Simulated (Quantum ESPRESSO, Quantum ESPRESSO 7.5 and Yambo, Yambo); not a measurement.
# MgSe (honeycomb monolayer): G0W0 with and without spin-orbit coupling

Aim: spinor G0W0 for MgSe (honeycomb monolayer) beside the scalar-relativistic result.

Main program and level: Quantum ESPRESSO 7.5 and Yambo 5.3.0; PBE and many-body steps on it, plane waves.

**1. The structure**

The cell holds 2 atoms: 1 Mg and 1 Se. Cell: a = 4.314 Å, b = 4.314 Å, c = 14.000 Å, α = 90.0°, β = 90.0°, γ = 120.0°. Vacuum lies along c.

Structure file:

```cif
data_structure
_symmetry_space_group_name_H-M 'P 1'
_symmetry_Int_Tables_number 1
_cell_length_a 4.3140
_cell_length_b 4.3140
_cell_length_c 14.0000
_cell_angle_alpha 90.000
_cell_angle_beta 90.000
_cell_angle_gamma 120.000
_cell_volume 225.64
loop_
_atom_site_label
_atom_site_type_symbol
_atom_site_fract_x
_atom_site_fract_y
_atom_site_fract_z
_atom_site_occupancy
Mg1 Mg 0.33333 0.66667 0.50000 1
Se2 Se 0.66667 0.33333 0.50000 1
```

The structure was relaxed with PBE. The runs that relaxed it are not among those shown.

**2. Empty states on the mesh, 6×6×1 mesh, 65 bands**

This step: Quantum ESPRESSO 7.5; DFT, PBE, plane waves, norm-conserving pseudopotentials.

The sums over transitions need many empty states on a uniform mesh; this step solves for them.

The input, pw.in:

```
&control
  calculation = 'nscf'
  prefix = 'x'
  outdir = 'o'
  pseudo_dir = 'pseudo'
/
&system
  ibrav = 0
  nat = 2
  ntyp = 2
  ecutwfc = 78.0
  nbnd = 65
  force_symmorphic = .true.
/
&electrons
  conv_thr = 1e-9
  electron_maxstep = 80
  diago_full_acc = .true.
  diago_thr_init = 5e-6
/
ATOMIC_SPECIES
  Mg 24.305 Mg.upf
  Se 78.971 Se.upf
CELL_PARAMETERS angstrom
  4.3139722619 0.0000000000 0.0000000000
  -2.1569861310 3.7360095700 0.0000000000
  0.0000000000 0.0000000000 14.0000000000
ATOMIC_POSITIONS crystal
  Mg 0.3333333333 0.6666666667 0.5000000000
  Se 0.6666666667 0.3333333333 0.5000000000
K_POINTS automatic
  6 6 1 0 0 0
```

Started as:

```bash
> OMP_NUM_THREADS=1 mpirun -n 4 pw.x -nk 4 -in pw.in > pw.out
```

Output:

```text
Program PWSCF v.7.5 starts

     This program is part of the open-source Quantum ESPRESSO suite
     for quantum simulation of materials; please cite
         "P. Giannozzi et al., J. Phys.:Condens. Matter 21 395502 (2009);
         "P. Giannozzi et al., J. Phys.:Condens. Matter 29 465901 (2017);
         "P. Giannozzi et al., J. Chem. Phys. 152 154105 (2020);
     in publications or presentations arising from this work. More details at

     Atomic positions and unit cell read from directory:
     o/x.save/

     Message from routine setup:
[...]
20.4759

          k = 0.0000 0.3849 0.0000 ( 17716 PWs)   bands (ev):

[...]
17.0309  17.1986  17.2639  18.3152  18.3553  18.5403  18.5859  18.9705
    18.9797  19.4406  19.5024  19.6024  19.6941  20.5216  20.6413  20.8131
    21.3642

          k = 0.0000-0.5774 0.0000 ( 17692 PWs)   bands (ev):

     [... further k-points ...]

     highest occupied, lowest unoccupied level (ev):    -3.2840   -0.5891

     XML data file, pseudopotentials, collected wavefunctions

=------------------------------------------------------------------------------=
   JOB DONE.
=------------------------------------------------------------------------------=
```

Elapsed: 16 s, on 4 MPI ranks of Arm Neoverse V2, shared host; peak memory 0.74 GiB.

This step gave:

```
gap                                                           : 2.695 eV
k of the valence top                                          : 0.3333, 0.3333, 0
k of the conduction bottom                                    : 0, 0, 0
least direct gap                                              : 3.212 eV
k points computed                                             : 7
lowest point of the top converged band, above the valence top : 23.56 eV
```

On this mesh the gap is 2.695 eV.

The density comes from a self-consistent run that is not shown.

**3. Conversion and set-up**

This step: Yambo 5.3.0; conversion and set-up on PBE, plane waves, norm-conserving pseudopotentials.

The states are converted to the many-body program's format and the q mesh is built.

Started as:

```bash
> (cd o/x.save; p2y > p2y.log; mv SAVE ../..); yambo > setup.log
```

Output:

```text
 Yambo, version 5.3.0

 [02] CORE Variables Setup
 =========================

  [02.01] Unit cells
  ==================

  Cell kind             :  HCP
  Atoms in the cell     :  Mg  Se
  number of Mg atoms    :  1
  number of Se atoms    :  1

  List of atomic masses
  Mass of Mg    :  24.30500
  Mass of Se    :  78.97100

  List of atomic coordinates    : [cc]
  Mg1       : -0.47060E-09   4.7067       13.228      order 1
  Se1       :   4.07611   2.35334  13.22808  order 2

  Alat factors          :   8.15223   7.06003  26.45617 [a.u.]
[...]
BZ  Q-points                                      :   36

 K/Q-points units:
 rlu = crystal or reduced units; cc = cartesian coordinates; iku = interal k-units

 Q [1]          [rlu]:  0.000000  0.000000  0.000000
 Q [2]          [rlu]: -0.18413E-19  0.16667       0.0000
 Q [3]          [rlu]: -0.36826E-19  0.33333       0.0000
 Q [4]          [rlu]:  0.55239E-19 -0.50000       0.0000
 Q [5]          [rlu]:  0.166667  0.166667  0.000000
 Q [6]          [rlu]:  0.166667  0.333333  0.000000
 Q [7]          [rlu]:  0.333333  0.333333  0.000000

  [03.01] X indexes
  =================

   [03.01.01] Sigma indexes
   ========================

 [06] Game Over & Game summary
```

**4. Scalar-relativistic**

Now the one-shot GW correction: screening in the RPA, then the self-energy of the levels asked for.

This step: G0W0 on PBE, plane waves, norm-conserving pseudopotentials.

The input, gw1.in:

```
HF_and_locXC
gw0
dyson
ppa
em1d
rim_cut
rim_w
RandQpts= 3000000
RandGvec= 100 RL
CUTGeo= "slab z"
RandGvecW= 9 RL
EXXRLvcs= 78 Ry
VXCRLvcs= 312 Ry
Chimod= "HARTREE"
% BndsRnXp
 1 | 65 |
%
NGsBlkXp= 5.5 Ry
% LongDrXp
 1 | 1 | 0 |
%
% GbndRnge
 1 | 65 |
%
DysSolver= "n"
ExtendOut
PPAPntXp= 27.21138 eV
% QPkrange
 7 | 7 | 12 | 15 |
 1 | 1 | 12 | 15 |
%
```

Started as:

```bash
> OMP_NUM_THREADS=1 mpirun -n 4 yambo -F gw1.in -J gw1 -C gw1 > gw1.log
```

Output:

```text
 Yambo, version 5.3.0

 [02] CORE Variables Setup
 =========================

  [... cell, symmetries and grids as in the set-up ...]

  [02.05] Energies & Occupations
  ==============================

  [X] === General ===
  [X] Electronic Temperature                        :  0.000000  0.000000 [eV K]
  [X] Bosonic    Temperature                        :  0.000000  0.000000 [eV K]
  [X] Finite Temperature mode                       : no
  [X] El. density                                   :  0.11523E+24 [cm-3]
  [X] Fermi Level                                   : -3.283999 [eV]

  [X] === Gaps and Widths ===
  [X] Conduction Band Min                           :  2.694935 [eV]
  [X] Valence Band Max                              :  0.000000 [eV]
  [X] Filled Bands                                  :  13
  [X] Empty Bands                                   :   14   65
  [X] Direct Gap                                    :  3.212118 [eV]
  [X] Direct Gap localized at k                     :  1
  [X] Indirect Gap                                  :  2.694935 [eV]
  [X] Indirect Gap between kpts                     :   7   1
  [X] Last valence band width                       :  0.655784 [eV]
  [X] 1st conduction band width                     :  2.260939 [eV]

 [03] Transferred momenta grid and indexing
 ==========================================

 IBZ Q-points                                      :   7
 BZ  Q-points                                      :   36

 K/Q-points units:
 rlu = crystal or reduced units; cc = cartesian coordinates; iku = interal k-units

 Q [1]          [rlu]:  0.000000  0.000000  0.000000
 Q [2]          [rlu]: -0.18413E-19  0.16667       0.0000
 Q [3]          [rlu]: -0.36826E-19  0.33333       0.0000
 Q [4]          [rlu]:  0.55239E-19 -0.50000       0.0000
 Q [5]          [rlu]:  0.166667  0.166667  0.000000
 Q [6]          [rlu]:  0.166667  0.333333  0.000000
 Q [7]          [rlu]:  0.333333  0.333333  0.000000

 [04] Coloumb potential Random Integration (RIM)
 ===============================================

 Performing RIM of v_slab

  [04.01] RIM initialization
  ==========================

  * Diagonal components only detected *

  8 x (sBL volume)        :  0.036201 [a.u.]
  sBZ random points       :  3000000
  Points outside the sBZ  :  24001124
  RL volume               :  0.162903 [a.u.]
  Integrated volume       :  0.162896 [a.u.]

  [04.02] RIM integrals
  =====================

  Gamma point sphere radius             :  0.034828 [a.u.]
  Points outside the sphere             :  2398760
  [Int_sBZ(q=0) 1/q^2]*(Vol_sBZ)^(-1/3) =:  7.347876
                                 should be <:  7.795600

  Summary of Coulomb integrals for non-metallic bands |Q|[au] RIM/Bare

  Q [1] 0.100000E-4 0.942567 * Q [2] 0.148328 0.938413
  Q [5] 0.256911 1.004225 * Q [3] 0.296655 1.010275
  Q [6] 0.392438 1.013139 * Q [4] 0.444983 1.012456
  Q [7] 0.513822 1.010191
  Non-periodic chartesian directions : none
  Optical renormalization            :  26.45617 [au]
  Polarizability dimension           : length

 [05] Coloumb potential CutOffslab
 =================================

 Cut directionsZ
 Slab Cutoff:Z
 Symmetry test passed : yes

 [06] Dipoles
 ============

  [06.01] Setup: observables and procedures
  =========================================

 [07] Dynamic Dielectric Matrix (PPA)
 ====================================

 [WR./gw1//ndb.pp]---------------------------------------------------------------
  Brillouin Zone Q/K grids (IBZ/BZ)                :    7   36    7   36
  RL vectors                                       :  20899 [WF]
  Coulomb cutoff potential                         : slab z
  Electronic Temperature                           :  0.000000 [K]
  Bosonic    Temperature                           :  0.000000 [K]
  PPA    diel. fun.  energies                      : Perdew, Burke & Ernzerhof(X)+Perdew, Burke & Ernzerhof(C)
  wavefunctions                                    : Perdew, Burke & Ernzerhof(X)+Perdew, Burke & Ernzerhof(C)
[...]
<12|nlXC|12> = -17.15462 -0.12168E-17 <12|lXC|12> = -13.24135  0.000000
 <13|nlXC|13> = -17.15463  0.14001E-16 <13|lXC|13> = -13.24135  0.000000
 <14|nlXC|14> = -4.818131  0.27259E-18 <14|lXC|14> = -8.013876 -0.94408E-16
 <15|nlXC|15> = -1.066594  0.10953E-18 <15|lXC|15> = -2.631162  0.94408E-16

  Corrections @ K [7] :  [eV]
 <12|nlXC|12> = -15.87116 -0.91810E-17 <12|lXC|12> = -11.62713 -0.23602E-16
 <13|nlXC|13> = -16.17666 -0.19152E-16 <13|lXC|13> = -12.02933  0.000000
 <14|nlXC|14> = -2.617358 -0.86498E-18 <14|lXC|14> = -6.255917  0.000000
 <15|nlXC|15> = -5.154356  0.28925E-18 <15|lXC|15> = -8.823827 -0.94408E-16

  [08.01] Hartree-Fock occupations report
  =======================================

  [Hartree-Fock] === General ===
  [Hartree-Fock] Electronic Temperature             :  0.000000  0.000000 [eV K]
  [Hartree-Fock] Bosonic    Temperature             :  0.000000  0.000000 [eV K]
  [Hartree-Fock] Finite Temperature mode            : no
  [Hartree-Fock] El. density                        :  0.11523E+24 [cm-3]
  [Hartree-Fock] Fermi Level                        : -3.283999 [eV]

  [Hartree-Fock] === Gaps and Widths ===
  [Hartree-Fock] Conduction Band Min                :  3.533160 [eV]
  [Hartree-Fock] Valence Band Max                   : -0.104632 [eV]
  [Hartree-Fock] Filled Bands                       :  13
  [Hartree-Fock] Empty Bands                        :   14   65
  [Hartree-Fock] Direct Gap                         :  4.188945 [eV]
  [Hartree-Fock] Direct Gap localized at k          :  2
  [Hartree-Fock] Indirect Gap                       :  3.637792 [eV]
  [Hartree-Fock] Indirect Gap between kpts          :   4   2
  [Hartree-Fock] Last valence band width            :  4.325823 [eV]
  [Hartree-Fock] 1st conduction band width          :  5.061272 [eV]

 [09] Dyson equation: Newton solver
 ==================================

  [09.01] RIM-W interpolation
  ===========================

  [WARNING] RIM-W works only for 2D semiconductors with slab cutoff
  Found compatible q grid: 2D
  q_min[ 1 ]:  0.16667      0.50597E-11   0.0000     [rlu]
   0.166667  0.083333  0.000000 [iku]
  q_min[ 2 ]:  0.18413E-19  0.16667       0.0000     [rlu]
   0.18413E-19  0.16667       0.0000     [iku]
  G-vectors :  13
  G-vectors loaded:  139
  Number of interpolated frequencies:  2

  Evaluating coefficients q = 0
  Evaluating coefficients q = 0

  [09.02] RIM-W integrals
  =======================

  8 x (sBL volume)        :  0.036201 [a.u.]
  sBZ random points       :  3000000
  Points outside the sBZ  :  24001124
  RL volume               :  0.162903 [a.u.]
  Integrated volume       :  0.162896 [a.u.]

  [09.03] RIM integrals
  =====================

  Comparison between head Wc = W - v averages: < Wc > [au] RIM-W/RIM

   < -Wc [Q = 1] > 0.119320E-1 0.705578E-5 * < -Wc [Q = 2] > 0.003127 0.003011
   < -Wc [Q = 3] > 0.643682E-3 0.631822E-3 * < -Wc [Q = 4] > 0.220710E-3 0.217561E-3
   < -Wc [Q = 5] > 0.927576E-3 0.910219E-3 * < -Wc [Q = 6] > 0.317759E-3 0.314071E-3
   < -Wc [Q = 7] > 0.157005E-3 0.156175E-3

  Comparison between head Wc = W - v averages: < Wc > [au] RIM-W/RIM

   < -Wc [G = 1,G`=0] > 0.119320E-1 0.705578E-5 * < -Wc [G = 2,G`=0] >-0.001042 0.000000
   < -Wc [G = 3,G`=0] >-0.001042 0.000000 * < -Wc [G = 4,G`=0] > 0.640589E-4  0.00000
   < -Wc [G = 5,G`=0] > 0.640589E-4  0.00000 * < -Wc [G = 6,G`=0] >-0.333949E-4  0.00000
   < -Wc [G = 7,G`=0] >-0.333949E-4  0.00000 * < -Wc [G = 8,G`=0] >-0.205359E-5  0.00000
   < -Wc [G = 9,G`=0] >-0.538418E-5  0.00000 * < -Wc [G = 10,G`=0] >-0.202501E-5  0.00000
   < -Wc [G = 11,G`=0] >-0.216013E-5  0.00000 * < -Wc [G = 12,G`=0] >-0.533187E-5  0.00000
   < -Wc [G = 13,G`=0] >-0.213784E-5  0.00000

 [10] G0W0 (W PPA)
 =================

 [  GW  ] Bands range     :    1   65
 [GW/PPA] G damping       :  0.100000 [eV]

 QP @ state[ 1 ] K range:  1  1
 QP @ state[ 1 ] b range:  12  15
 QP @ state[ 2 ] K range:   7   7
 QP @ state[ 2 ] b range:  12  15

  Sc/G bands                                       :    1   65
  Sc/G damping                                     :  0.100000 ev
  Sc bands terminator                              : no
  Sx RL components                                 :  17751

  QP @ state[ 1 ] K range                          :  1  1
  QP @ state[ 1 ] b range                          :  12  15
  QP @ state[ 2 ] K range                          :   7   7
  QP @ state[ 2 ] b range                          :  12  15
  GF energies kind                                 : Perdew, Burke & Ernzerhof(X)+Perdew, Burke & Ernzerhof(C)
  GF WF`s kind                                     : Perdew, Burke & Ernzerhof(X)+Perdew, Burke & Ernzerhof(C)
  Xs energies kind                                 : Perdew, Burke & Ernzerhof(X)+Perdew, Burke & Ernzerhof(C)
  Xs WF`s kind                                     : Perdew, Burke & Ernzerhof(X)+Perdew, Burke & Ernzerhof(C)

 [14] Game Over & Game summary
```

This step gave:

| Item | Value |
| --- | --- |
| G0W0 gap on the points computed | 5.741 eV |
| starting gap on the mesh | 2.695 eV |
| k of the valence top | 0.3333, 0.3333, 0 |
| k of the conduction bottom | 0, 0, 0 |
| least direct G0W0 gap on the computed points | 6.070 eV |
| Z at the valence top | 0.8055 |
| Z at the conduction bottom | 0.8497 |

The gap on the mesh goes from 2.69 eV to 5.74 eV, a correction of +3.05 eV.

**5. Empty states on the mesh, 6×6×1 mesh, 130 bands**

This step: Quantum ESPRESSO 7.5; DFT, PBE with spin-orbit coupling, plane waves, norm-conserving pseudopotentials.

Changes to pw.in since step 2:

```diff
@@ -11,4 +11,6 @@
   ecutwfc = 78.0
-  nbnd = 65
+  nbnd = 130
   force_symmorphic = .true.
+  noncolin = .true.
+  lspinorb = .true.
 /
```

Started as:

```bash
> OMP_NUM_THREADS=1 mpirun -n 4 pw.x -nk 4 -in pw.in > pw.out
```

Output:

```text
[banner, memory and clock lines left out]
Program PWSCF v.7.5 starts

     Atomic positions and unit cell read from directory:
     o/x.save/

     Message from routine setup:
     using ibrav=0 with symmetry is DISCOURAGED, use correct ibrav instead

     G-vector sticks info

     bravais-lattice index     =            0
     lattice parameter (alat)  =       8.1522  a.u.
     unit-cell volume          =    1522.6846 (a.u.)^3
     number of atoms/cell      =            2
     number of atomic types    =            2
     number of electrons       =        26.00
[...]
k = 0.0000 0.1925 0.0000 ( 17740 PWs)   bands (ev):

[...]
[... 5 further rows ...]
[...]
20.4751  20.4755

          k = 0.0000 0.3849 0.0000 ( 17716 PWs)   bands (ev):

[...]
11.9687  11.9687  12.4208  12.4208  12.4303  12.4303  13.1941  13.1941
     [... 5 further rows ...]
    19.6943  19.6943  20.5211  20.5212  20.6409  20.6409  20.8125  20.8125
    21.3531  21.3534

          k = 0.0000-0.5774 0.0000 ( 17692 PWs)   bands (ev):

     [... further k-points ...]

     highest occupied, lowest unoccupied level (ev):    -3.2777   -0.5876

     XML data file, pseudopotentials, collected wavefunctions
```

The job ended after 83 s (4 MPI ranks; peak memory 1.9 GiB).

Numbers from this step:

| Property | Result |
| --- | --- |
| gap | 2.690 eV |
| k of the valence top | 0.3333, 0.3333, 0 |
| k of the conduction bottom | 0, 0, 0 |
| least direct gap | 3.094 eV |
| k points computed | 7 |
| lowest point of the top converged band, above the valence top | 23.55 eV |

On this mesh the gap is 2.690 eV.

The density comes from a self-consistent run that is not shown, made with spin-orbit coupling and fully relativistic files.

[end of part 1 of 2]

[Paths, hosts, dates, memory and timing lines, banners, echoed tables and standing remarks are left out of the program output.]

[Logs are printed without paths, hosts, clocks, repeated set-up lines and the standing remarks that a program may print on its own settings, such as how far it seeks lower states.]

[Runs of the session that timed out or met a known fault of the program may be left out.]

[Hosts, paths, dates, database ids (printed as entryN), source tags and the programs' standing remarks are cut or masked in the printed files.]
